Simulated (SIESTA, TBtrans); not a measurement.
# Green-function transport: 1 layer of Ta in Cu(100), on the host's in-plane sites (partly relaxed at zero bias, lead layers held), first of a series, part 2 of 3

Aim: the trend of the conductance over a series that starts from 1 layer of Ta in Cu(100), on the host's in-plane sites (partly relaxed at zero bias, lead layers held). The current runs along the third cell vector; the first and last atoms are layers of the leads.

SIESTA 5.4.2 and TBtrans 5.4.2; PBE, numerical atomic orbitals (DZP), PseudoDojo norm-conserving files converted to PSML; Green functions with half-infinite leads (the session's first sound run).

So far. Step 2 (Relaxing the channel): The path lists 7 of the run's 8 geometries; the energy of the last one is missing from the table. From the first geometry to the last the energy changes by -0.0746 eV. Step 3 (One principal layer of the lead): SIESTA lists orbital radii in bohr. The longest on the lead's atoms, 6.29 bohr, is 3.33 Å, so two such orbitals overlap up to 6.66 Å; the nearest atoms of layers two apart are 9.28 Å apart.

In doubt: a PseudoDojo file used here is known to give poor structures and forces, which bears on pressures, cells, forces and phonons.

### 4. The junction at zero bias, case layers 1

This step: PBE, numerical atomic orbitals (DZP), PseudoDojo norm-conserving files converted to PSML; periodic run of the junction (SIESTA 5.4.2).

System of this step: 1 layer of Ta in Cu(100), on the host's in-plane sites as built, then relaxed. The cell holds 14 atoms: 13 Cu and 1 Ta. Cell: a = 2.574 Å, b = 2.574 Å, c = 26.422 Å, α = 90.0°, β = 90.0°, γ = 90.0°. Regions: left electrode layer, 4 atoms (4 Cu); scattering region, 6 atoms (5 Cu and 1 Ta); right electrode layer, 4 atoms (4 Cu). The structure's axis is c.

The junction runs as a periodic cell, and its Hamiltonian is saved for the transmission.

File DEV.fdf:

```
SystemLabel DEV
NumberOfAtoms 14
NumberOfSpecies 2
%block ChemicalSpeciesLabel
  1 29 Cu
  2 73 Ta
%endblock ChemicalSpeciesLabel
LatticeConstant 1.0 Ang
%block LatticeVectors
  2.573869 0.000000 0.000000
  0.000000 2.573869 0.000000
  0.000000 0.000000 26.421922
%endblock LatticeVectors
AtomicCoordinatesFormat Ang
%block AtomicCoordinatesAndAtomicSpecies
  0.000000 0.000000 0.910000 1
  1.286934 1.286934 2.730000 1
  0.000000 0.000000 4.550000 1
  1.286934 1.286934 6.370000 1
  -0.000000 -0.000000 8.248561 1
  1.286935 1.286935 10.133912 1
  -0.000000 -0.000000 12.301976 2
  1.286934 1.286934 14.468439 1
  0.000000 -0.000001 16.344305 1
  1.286934 1.286934 18.190744 1
  0.000000 0.000000 20.051922 1
  1.286934 1.286934 21.871922 1
  0.000000 0.000000 23.691922 1
  1.286934 1.286934 25.511922 1
%endblock AtomicCoordinatesAndAtomicSpecies
XC.Functional GGA
XC.Authors PBE
PAO.BasisSize DZP
PAO.EnergyShift 0.01 Ry
PAO.SplitNorm 0.15
Mesh.Cutoff 300 Ry
ElectronicTemperature 300 K
Spin non-polarized
MaxSCFIterations 200
SCF.MustConverge true
SCF.DM.Tolerance 0.0001
SCF.H.Tolerance 0.001 eV
SCF.Mixer.Method Pulay
SCF.Mixer.Weight 0.05
SCF.Mixer.History 10
WriteMullikenPop 1
%block kgrid.MonkhorstPack
  10 0 0 0.0
  0 10 0 0.0
  0 0 2 0.0
%endblock kgrid.MonkhorstPack
%block TS.Elecs
  Left
  Right
%endblock TS.Elecs
%block TS.Elec.Left
  HS ELEC.TSHS
  DM-init bulk
  chemical-potential Left
  semi-inf-direction -A3
  electrode-position 1
  bulk true
  Eta 0.0001 eV
  Out-of-core true
  tbt.Out-of-core false
%endblock TS.Elec.Left
%block TS.Elec.Right
  HS ELEC.TSHS
  DM-init bulk
  chemical-potential Right
  semi-inf-direction +A3
  electrode-position end -1
  bulk true
  Eta 0.0001 eV
  Out-of-core true
  tbt.Out-of-core false
%endblock TS.Elec.Right
%block TS.ChemPots
  Left
  Right
%endblock TS.ChemPots
%block TS.ChemPot.Left
  mu V/2
  contour.eq
    begin
      C-Left
      T-Left
    end
%endblock TS.ChemPot.Left
%block TS.Contour.C-Left
  part circle
  from -130.0 eV + V/2 to -10 kT + V/2
  points 40
  method g-legendre
%endblock TS.Contour.C-Left
%block TS.Contour.T-Left
  part tail
  from prev to inf
  points 10
  method g-fermi
%endblock TS.Contour.T-Left
%block TS.ChemPot.Right
  mu -V/2
  contour.eq
    begin
      C-Right
      T-Right
    end
%endblock TS.ChemPot.Right
%block TS.Contour.C-Right
  part circle
  from -130.0 eV - V/2 to -10 kT - V/2
  points 40
  method g-legendre
%endblock TS.Contour.C-Right
%block TS.Contour.T-Right
  part tail
  from prev to inf
  points 10
  method g-fermi
%endblock TS.Contour.T-Right
TS.Elecs.Neglect.Principal true
TS.Contours.Eq.Pole 2.5 eV
%block TS.Contours.nEq
  neq
%endblock TS.Contours.nEq
%block TS.Contour.nEq.neq
  part line
  from -|V|/2 - 5 kT to |V|/2 + 5 kT
  delta 0.02 eV
  method mid-rule
%endblock TS.Contour.nEq.neq
Diag.ParallelOverK true
SaveElectrostaticPotential true
DM.UseSaveDM true
SolutionMethod diagon
TS.HS.Save true
```

The run is started by

```bash
$ OMP_NUM_THREADS=1 mpirun -n 8 siesta DEV.fdf > s0.scf0.out
```

Log:

```text
[set-up: chosen lines alone; mixer, timer, moment and ruler lines and repeats of a warning are left out throughout]
                           *  WELCOME TO SIESTA  *
reinit: Reading from file DEV.fdf
reinit: System Label: DEV
Semicore shell(s) with  8 electrons included in the valence for Cu
Semicore shell(s) with  8 electrons included in the valence for Ta
# WARNING: This information might be incomplete!
siesta: System type = bulk
initatomlists: Number of atoms, orbitals, and projectors:     14   266   266
redata: Spin configuration                          = none
redata: Mesh Cutoff                                 =   300.0000 Ry
redata: Max. number of SCF Iter                     =      200
Total number of electrons:   260.000000
siesta: k-grid: Number of k-points = 116
Attempting to read DM from file... Failed...
InitMesh: MESH = 30 x 30 x 288 = 259200
InitMesh: Mesh cutoff (required, used) =   300.000   328.366 Ry
[...]
iscf     Eharris(eV)        E_KS(eV)     FreeEng(eV)     dDmax    Ef(eV) dHmax(eV)
   scf:    1   -66393.841126   -68030.916050   -68030.963294  3.754573  3.376262245.552461
   scf:    2   -10625.129632   -50980.257961   -50980.279045  5.186019  6.090028**********
   scf:    3   -69492.967502   -68677.485409   -68677.504697  5.592138  2.255963 54.328743
   scf:    4   -68684.770996   -68718.627257   -68718.647190  0.263609  1.796857 50.991567
   scf:    5   -68654.981127   -68724.051353   -68724.071264  0.208408  1.337709 71.392965
   scf:    6   -68777.045876   -68774.985762   -68775.001983  0.142550  1.025871 27.242219
   scf:    7   -68837.317391   -68820.266171   -68820.279305  0.620119 -0.490771 25.074770
   scf:    8   -68822.243459   -68826.829535   -68826.843780  0.180576 -1.032591 10.275807
   scf:    9   -68828.479615   -68827.794075   -68827.808263  0.033683 -1.087248  6.314280
   scf:   10   -68828.540278   -68828.316335   -68828.329018  0.025146 -1.118115  1.695558
   scf:   11   -68827.369204   -68828.118827   -68828.129875  0.044840 -1.171540  5.085287
   scf:   12   -68828.485776   -68828.335214   -68828.346080  0.013965 -1.188337  2.811363
   scf:   13   -68828.445619   -68828.399711   -68828.410838  0.004174 -1.193547  1.526692
   scf:   14   -68828.436919   -68828.428892   -68828.440440  0.018281 -1.221257  0.522383
   scf:   15   -68828.435121   -68828.433219   -68828.444746  0.005974 -1.229517  0.173672
   scf:   16   -68828.434369   -68828.433890   -68828.445410  0.002706 -1.235034  0.064396
   scf:   17   -68828.434869   -68828.434453   -68828.445949  0.004195 -1.244114  0.053076
   scf:   18   -68828.435364   -68828.434994   -68828.446375  0.004487 -1.252353  0.044301
   scf:   19   -68828.435172   -68828.435098   -68828.446458  0.001926 -1.256618  0.023635
   scf:   20   -68828.435136   -68828.435118   -68828.446476  0.000439 -1.257550  0.015807
   scf:   21   -68828.435237   -68828.435181   -68828.446516  0.000929 -1.259479  0.010311
   scf:   22   -68828.435246   -68828.435216   -68828.446533  0.000816 -1.261116  0.010438
   scf:   23   -68828.435230   -68828.435223   -68828.446538  0.000445 -1.261335  0.007426
   scf:   24   -68828.435232   -68828.435228   -68828.446541  0.000535 -1.261368  0.002540
   scf:   25   -68828.435231   -68828.435229   -68828.446541  0.000126 -1.261422  0.001768
   scf:   26   -68828.435234   -68828.435232   -68828.446542  0.000130 -1.261538  0.001140
   scf:   27   -68828.435234   -68828.435233   -68828.446542  0.000090 -1.261628  0.000883
SCF Convergence by DM+H criterion
max |DM_out - DM_in|         :     0.0000903706
max |H_out - H_in|      (eV) :     0.0008829355
SCF cycle converged after 27 iterations
[...]
siesta: E_KS(eV) =           -68828.4352
[...]
Max    0.122867    constrained
[...]
siesta: Final energy (eV):
siesta:  Band Struct. =   -9505.734777
siesta:       Kinetic =   31209.422544
siesta:       Hartree =   25303.928084
siesta:         Edftu =       0.000000
siesta:       Eso     =       0.000000
siesta:    Ext. field =       0.000000
siesta:         Exch. =   -8204.638093
siesta:         Corr. =    -442.981184
siesta:     Bulk bias =       0.000000
siesta:   Exch.-corr. =   -8647.619277
siesta:  Ion-electron =  -82520.037475
siesta:       Ion-ion =  -34174.129108
siesta:       Ekinion =       0.000000
siesta: D3 dispersion =       0.000000
siesta:         Total =  -68828.435233
siesta:         Fermi =      -1.261628
siesta: Atomic forces (eV/Ang):
siesta:      1   -0.000001   -0.000001   -0.001215
siesta:      2    0.000001    0.000001    0.002870
siesta:      3   -0.000001   -0.000001    0.011863
siesta:      4    0.000001    0.000001    0.122867
siesta:      5   -0.000000   -0.000000    0.023270
siesta:      6   -0.000003   -0.000003    0.012428
siesta:      7   -0.000000   -0.000000   -0.013873
siesta:      8   -0.000043   -0.000044   -0.028494
siesta:      9   -0.000001    0.000002   -0.080571
siesta:     10    0.000002    0.000001    0.028548
siesta:     11   -0.000001   -0.000001   -0.089694
siesta:     12    0.000001    0.000001    0.005881
siesta:     13   -0.000001   -0.000001   -0.003077
siesta:     14    0.000001    0.000001   -0.003830
siesta: ----------------------------------------
siesta:    Tot   -0.000045   -0.000045   -0.013027
[...]
WARNING: BASIS_ENTHALPY and BASIS_HARRIS_ENTHALPY files are deprecated. They will be removed in future releases.
[...]
Mulliken Atomic Populations:
Atom #   charge [q] valence [e]  Species
     1     0.000097   18.999903  Cu
     2    -0.000575   19.000575  Cu
     3    -0.006760   19.006760  Cu
     4    -0.000586   19.000586  Cu
     5     0.019834   18.980166  Cu
     6    -0.054931   19.054931  Cu
     7     0.086931   12.913069  Ta
     8    -0.052804   19.052804  Cu
     9     0.010920   18.989080  Cu
    10     0.000787   18.999213  Cu
    11     0.002016   18.997984  Cu
    12    -0.005224   19.005224  Cu
    13     0.000433   18.999567  Cu
    14    -0.000138   19.000138  Cu
--------------------
 Total     0.000000
[...]
Job completed
Job completed
```

Wall time 42 s (8 MPI ranks of Arm Neoverse V2, shared host); peak memory 1.6 GiB.

This step gave:

* free energy: -68828.4465 eV
* Fermi energy: -1.262 eV
* orbitals: 266
* lead step: 0.02206 eV

This run is periodic; the leads' self-energies come in only at the next step. Counted from each run's Fermi level, the end layer's on-site energies lie 0.022 eV from those of the bulk electrode, a small step on average.

### 5. Transmission at zero bias, 14 atoms, case layers 1

This step: PBE, numerical atomic orbitals (DZP), PseudoDojo norm-conserving files converted to PSML; Hamiltonian of the periodic cell between leads' self-energies (TBtrans 5.4.2).

With the Hamiltonian fixed, the transmission follows on an energy grid along the real axis; no further self-consistency is needed.

File TBT.fdf:

```
TS.Voltage 0 eV
TBT.HS DEV.TSHS
%block TBT.k
  20 0 0 0.0
  0 20 0 0.0
  0 0 1 0.0
%endblock TBT.k
%block TBT.Contour.line
  from -1.02 eV to 1.02 eV
  delta 0.04 eV
  method mid-rule
%endblock TBT.Contour.line
TBT.T.Bulk true
TBT.DOS.Gf true
TBT.T.Eig 0
TBT.Elecs.Eta 0.0001 eV
%include DEV.fdf
```

The run is started by

```bash
$ OMP_NUM_THREADS=1 mpirun -n 8 tbtrans TBT.fdf > s0.tbt0.out
```

Log:

```text
[set-up: chosen lines alone; mixer, timer, moment and ruler lines and repeats of a warning are left out throughout]
                           *  WELCOME TO TBtrans  *
reinit: Reading from file TBT.fdf
reinit: System Label: DEV
tbt: Number of transport k-points = 202
tbt: Electronic temperature (reference)             =  300.0000 K
tbt: No applied bias
tbt:           >> Electrodes <<
tbt: >> Left
tbt:   Chemical shift                               =    0.000000 eV
tbt:   Electronic temperature                       =  300.000000 K
tbt:   Electrode self-energy imaginary Eta          =  0.1000E-03 eV
tbt: >> Right
tbt:   Chemical shift                               =    0.000000 eV
tbt:   Electronic temperature                       =  300.000000 K
tbt:   Electrode self-energy imaginary Eta          =  0.1000E-03 eV
ts:              >> TBtrans contour <<
 Left principal cell is perfect!
 Right principal cell is perfect!
Region (6): [A]-device
  [ 5 -- 10 ]
  [ 1 -- 4 ]
  [ 5 -- 7 ]
  [ 11 -- 14 ]
  [ 7 -- 10 ]
Region (3): [TRI] device region
tbt: [memory] sum of electrode and sparse: 5.189 MB
tbt: Estimated file size of DEV.TBT.nc: 10.583 MB
[...]
Currents (ensure entire Fermi function window):
Left -> Right, V [V] / I [A]:  0.00000     V /  0.00000     A
Left -> Right, V [V] / P [W]:  0.00000     V /  0.00000     W
```

It took 71 s on 8 MPI ranks; peak memory 0.34 GiB.

This step gave:

| Item | Value |
| --- | --- |
| transmission at the Fermi level | 0.4436 |
| open channels of the lead | 0.8922 |
| conductance | 0.4390 G₀ |
| conductance per area | 5.13e14 S/m² |

One spin. Transmission against energy, zero at the Fermi level:

| energy (eV) | transmission |
| --- | --- |
| -1.000 | 0.448 |
| -0.920 | 0.460 |
| -0.880 | 0.466 |
| -0.800 | 0.479 |
| -0.720 | 0.482 |
| -0.640 | 0.504 |
| -0.600 | 0.508 |
| -0.560 | 0.524 |
| -0.520 | 0.517 |
| -0.440 | 0.497 |
| -0.360 | 0.497 |
| -0.320 | 0.490 |
| -0.240 | 0.469 |
| -0.160 | 0.452 |
| -0.120 | 0.450 |
| -0.040 | 0.445 |
| 0.000 | 0.444 |
| 0.040 | 0.428 |
| 0.120 | 0.429 |
| 0.160 | 0.424 |
| 0.240 | 0.407 |
| 0.320 | 0.422 |
| 0.360 | 0.433 |
| 0.400 | 0.433 |
| 0.440 | 0.424 |
| 0.520 | 0.390 |
| 0.600 | 0.391 |
| 0.640 | 0.403 |
| 0.720 | 0.401 |
| 0.800 | 0.388 |
| 0.880 | 0.392 |
| 0.920 | 0.397 |
| 1.000 | 0.403 |

At the mean Fermi level; k in fractions of b1, b2. Transmission by k, the first 40 of 202 rows:

| k1 | k2 | weight | t |
| --- | --- | --- | --- |
| -0.45 | 0 | 0.005 | 0.1404 |
| -0.4 | 0 | 0.005 | 0.9774 |
| -0.35 | 0 | 0.005 | 0.8769 |
| -0.3 | 0 | 0.005 | 0.3518 |
| -0.25 | 0 | 0.005 | 0.3362 |
| -0.2 | 0 | 0.005 | 0.7129 |
| -0.15 | 0 | 0.005 | 0.06703 |
| -0.1 | 0 | 0.005 | 0.068 |
| -0.05 | 0 | 0.005 | 0.3638 |
| 0 | 0 | 0.0025 | 0.5136 |
| 0.5 | 0 | 0.0025 | 3.99e-10 |
| -0.45 | 0.05 | 0.005 | 0.06098 |
| -0.4 | 0.05 | 0.005 | 0.9859 |
| -0.35 | 0.05 | 0.005 | 0.8462 |
| -0.3 | 0.05 | 0.005 | 0.3193 |
| -0.25 | 0.05 | 0.005 | 0.3476 |
| -0.2 | 0.05 | 0.005 | 0.705 |
| -0.15 | 0.05 | 0.005 | 0.07689 |
| -0.1 | 0.05 | 0.005 | 0.0373 |
| -0.05 | 0.05 | 0.005 | 0.2491 |
| 0 | 0.05 | 0.005 | 0.3638 |
| 0.05 | 0.05 | 0.005 | 0.2491 |
| 0.1 | 0.05 | 0.005 | 0.0373 |
| 0.15 | 0.05 | 0.005 | 0.07689 |
| 0.2 | 0.05 | 0.005 | 0.705 |
| 0.25 | 0.05 | 0.005 | 0.3476 |
| 0.3 | 0.05 | 0.005 | 0.3193 |
| 0.35 | 0.05 | 0.005 | 0.8462 |
| 0.4 | 0.05 | 0.005 | 0.9859 |
| 0.45 | 0.05 | 0.005 | 0.06098 |
| 0.5 | 0.05 | 0.005 | 1.72e-11 |
| -0.45 | 0.1 | 0.005 | 0.3563 |
| -0.4 | 0.1 | 0.005 | 0.8781 |
| -0.35 | 0.1 | 0.005 | 0.6962 |
| -0.3 | 0.1 | 0.005 | 0.223 |
| -0.25 | 0.1 | 0.005 | 0.3803 |
| -0.2 | 0.1 | 0.005 | 0.6989 |
| -0.15 | 0.1 | 0.005 | 0.1233 |
| -0.1 | 0.1 | 0.005 | 8.91e-5 |
| -0.05 | 0.1 | 0.005 | 0.0373 |

Mulliken DOS an atom, one spin over height of the atomic layer and energy from the Fermi level.

Ten even steps from '_' (0.04 states/eV) to '@' (1.21 states/eV), each cell a mean:
```
..__::____++
..__::____++
..__::____**
::__::____%%
::__--..__@@
::__==..__@@
::__--____##
::__--____**
::__--____**
--__::____**
::..==..__%%
::__::____**
::..--..__**
..__::____##
..__::..__%%
..__::..__%%
::..==..__%%
--__::____##
::__::____**
::__::____==
::__::____==
..__::____==
```
Columns: height of the atomic layer (Å) from 8.25 to 18.2 (not evenly spaced); rows upwards: energy from the Fermi level (eV) from -1 to 1.

One spin. Open channels of the lead against energy, zero at the Fermi level:

| energy (eV) | open channels of the lead |
| --- | --- |
| -1.000 | 0.772 |
| -0.960 | 0.772 |
| -0.880 | 0.782 |
| -0.840 | 0.812 |
| -0.800 | 0.772 |
| -0.720 | 0.792 |
| -0.680 | 0.812 |
| -0.640 | 0.812 |
| -0.560 | 0.852 |
| -0.520 | 0.852 |
| -0.440 | 0.862 |
| -0.400 | 0.882 |
| -0.360 | 0.882 |
| -0.280 | 0.882 |
| -0.240 | 0.882 |
| -0.200 | 0.852 |
| -0.120 | 0.892 |
| -0.080 | 0.892 |
| -0.040 | 0.912 |
| 0.000 | 0.892 |
| 0.040 | 0.892 |
| 0.080 | 0.892 |
| 0.120 | 0.912 |
| 0.200 | 0.912 |
| 0.240 | 0.912 |
| 0.280 | 0.932 |
| 0.360 | 0.952 |
| 0.400 | 0.952 |
| 0.440 | 0.952 |
| 0.520 | 0.952 |
| 0.560 | 0.972 |
| 0.640 | 0.942 |
| 0.680 | 0.922 |
| 0.720 | 0.922 |
| 0.800 | 0.902 |
| 0.840 | 0.932 |
| 0.880 | 0.932 |
| 0.960 | 0.952 |
| 1.000 | 0.952 |

One spin; device region. Density of states, device against energy, zero at the Fermi level; read off at these points:

energy (eV), density of states, device (states/eV) and a bar from the least value:
```
   -1.000       1.63 ####
   -0.960       1.50 #
   -0.880       1.42 
   -0.840       1.62 ####
   -0.800       1.59 ###
   -0.720       1.63 ####
   -0.680       1.99 ###########
   -0.640       1.96 ##########
   -0.560       2.12 #############
   -0.520       2.09 ############
   -0.480       3.02 ##############################
   -0.440       1.98 ###########
   -0.400       1.93 ##########
   -0.360       1.94 ##########
   -0.280       1.87 ########
   -0.240       1.87 ########
   -0.200       1.74 ######
   -0.120       2.31 #################
   -0.080       1.78 #######
   -0.040       1.78 #######
    0.000       1.84 ########
    0.040       2.95 #############################
    0.080       1.88 #########
    0.120       2.19 ##############
    0.200       1.90 #########
    0.240       1.92 #########
    0.280       1.92 #########
    0.360       1.97 ##########
    0.400       2.00 ###########
    0.440       2.07 ############
    0.520       2.60 ######################
    0.560       2.85 ###########################
    0.640       2.25 ################
    0.680       2.26 ################
    0.720       1.88 #########
    0.800       1.55 ##
    0.840       1.58 ###
    0.880       1.56 ###
    0.960       1.50 #
    1.000       1.47 #
```

The conductance is 0.439 G0. The layers next to the electrodes carry up to 11 times the density of states of their neighbours, as a mean over the energy window, which a clean join to the bulk electrodes would not give, so these densities of states aren't the junction's own. In two junctions of this kind that were run again with their own Hamiltonian in the electrode layers, the excess vanished and the conductance moved by 4 and 5 % (one of them with a smaller broadening too); single k-points can move more. By hand: With G0 = 2e²/h = 77.48 µS, G = 0.439 × 77.48 µS = 34.0 µS, a resistance of 29.4 kΩ a cell. Per area that is a resistance of 0.00195 Ω µm², or 0.994 fΩ m² once the contact resistance of the lead's 0.8969 channels (thermal mean) is taken off.

### 6. The junction at zero bias, case layers 2

This step: PBE, numerical atomic orbitals (DZP), PseudoDojo norm-conserving files converted to PSML; periodic run of the junction (SIESTA 5.4.2).

System of this step: 2 layers of Ta in Cu(100), on the host's in-plane sites as built, then partly relaxed. The cell holds 14 atoms: 12 Cu and 2 Ta. Its edges and angles: a = 2.574 Å, b = 2.574 Å, c = 27.364 Å, α = 90.0°, β = 90.0°, γ = 90.0°. Regions: left electrode layer, 4 atoms (4 Cu); scattering region, 6 atoms (4 Cu and 2 Ta); right electrode layer, 4 atoms (4 Cu). The structure's axis is c.

Changed here: layers 2.

Changes to DEV.fdf since step 4:

```diff
@@ -11,3 +11,3 @@
   0.000000 2.573869 0.000000
-  0.000000 0.000000 26.421922
+  0.000000 0.000000 27.363845
 %endblock LatticeVectors
@@ -19,12 +19,12 @@
   1.286934 1.286934 6.370000 1
-  -0.000000 -0.000000 8.248561 1
-  1.286935 1.286935 10.133912 1
-  -0.000000 -0.000000 12.301976 2
-  1.286934 1.286934 14.468439 1
-  0.000000 -0.000001 16.344305 1
-  1.286934 1.286934 18.190744 1
-  0.000000 0.000000 20.051922 1
-  1.286934 1.286934 21.871922 1
-  0.000000 0.000000 23.691922 1
-  1.286934 1.286934 25.511922 1
+  0.000000 0.000000 8.205010 1
+  1.286934 1.286934 9.958017 1
+  0.000000 0.000000 12.118077 2
+  1.286934 1.286934 15.245852 2
+  0.000000 0.000000 17.405824 1
+  1.286934 1.286934 19.158843 1
+  0.000000 0.000000 20.993845 1
+  1.286934 1.286934 22.813845 1
+  0.000000 0.000000 24.633845 1
+  1.286934 1.286934 26.453845 1
 %endblock AtomicCoordinatesAndAtomicSpecies
```

The run is started by

```bash
$ OMP_NUM_THREADS=1 mpirun -n 8 siesta DEV.fdf > s1.scf0.out
```

Log:

```text
[...]
initatomlists: Number of atoms, orbitals, and projectors:     14   266   280
siesta: k-grid: Number of k-points = 116
Attempting to read DM from file... Failed...
InitMesh: MESH = 30 x 30 x 288 = 259200
[...]
iscf     Eharris(eV)        E_KS(eV)     FreeEng(eV)     dDmax    Ef(eV) dHmax(eV)
[...]
scf:   29   -65439.817286   -65439.817285   -65439.827989  0.000344 -1.438463  0.001911
   scf:   30   -65439.817282   -65439.817284   -65439.827990  0.000079 -1.438463  0.001464
   scf:   31   -65439.817276   -65439.817280   -65439.827990  0.000071 -1.438520  0.001221
   scf:   32   -65439.817278   -65439.817279   -65439.827990  0.000044 -1.438556  0.000865
[...]
SCF Convergence by DM+H criterion
max |DM_out - DM_in|         :     0.0000436805
max |H_out - H_in|      (eV) :     0.0008654489
SCF cycle converged after 32 iterations
siesta:         Total =  -65439.817279
siesta:         Fermi =      -1.438556
Job completed
```

Elapsed: 48 s, on 8 MPI ranks; peak memory 1.6 GiB.

This step gave:

```yaml
free_energy: -65439.8280 eV
fermi_energy: -1.439 eV
lead_step: -0.001417 eV
```

Counted from each run's Fermi level, the end layer's on-site energies lie 0.0014 eV from those of the bulk electrode, a small step on average. The largest force on an atom between the electrode layers is 1.4 eV/Å.

(Part 2 of 3 ends here.)

[Logs are printed without paths, hosts, clocks, repeated set-up lines and the standing remarks that a program may print on its own settings, such as how far it seeks lower states.]

[Hosts, paths, dates, database ids (printed as entryN), source tags and the programs' standing remarks are cut or masked in the printed files.]

[The hand estimate by Mott's formula is printed only where it lies within 25 % of the full integral.]
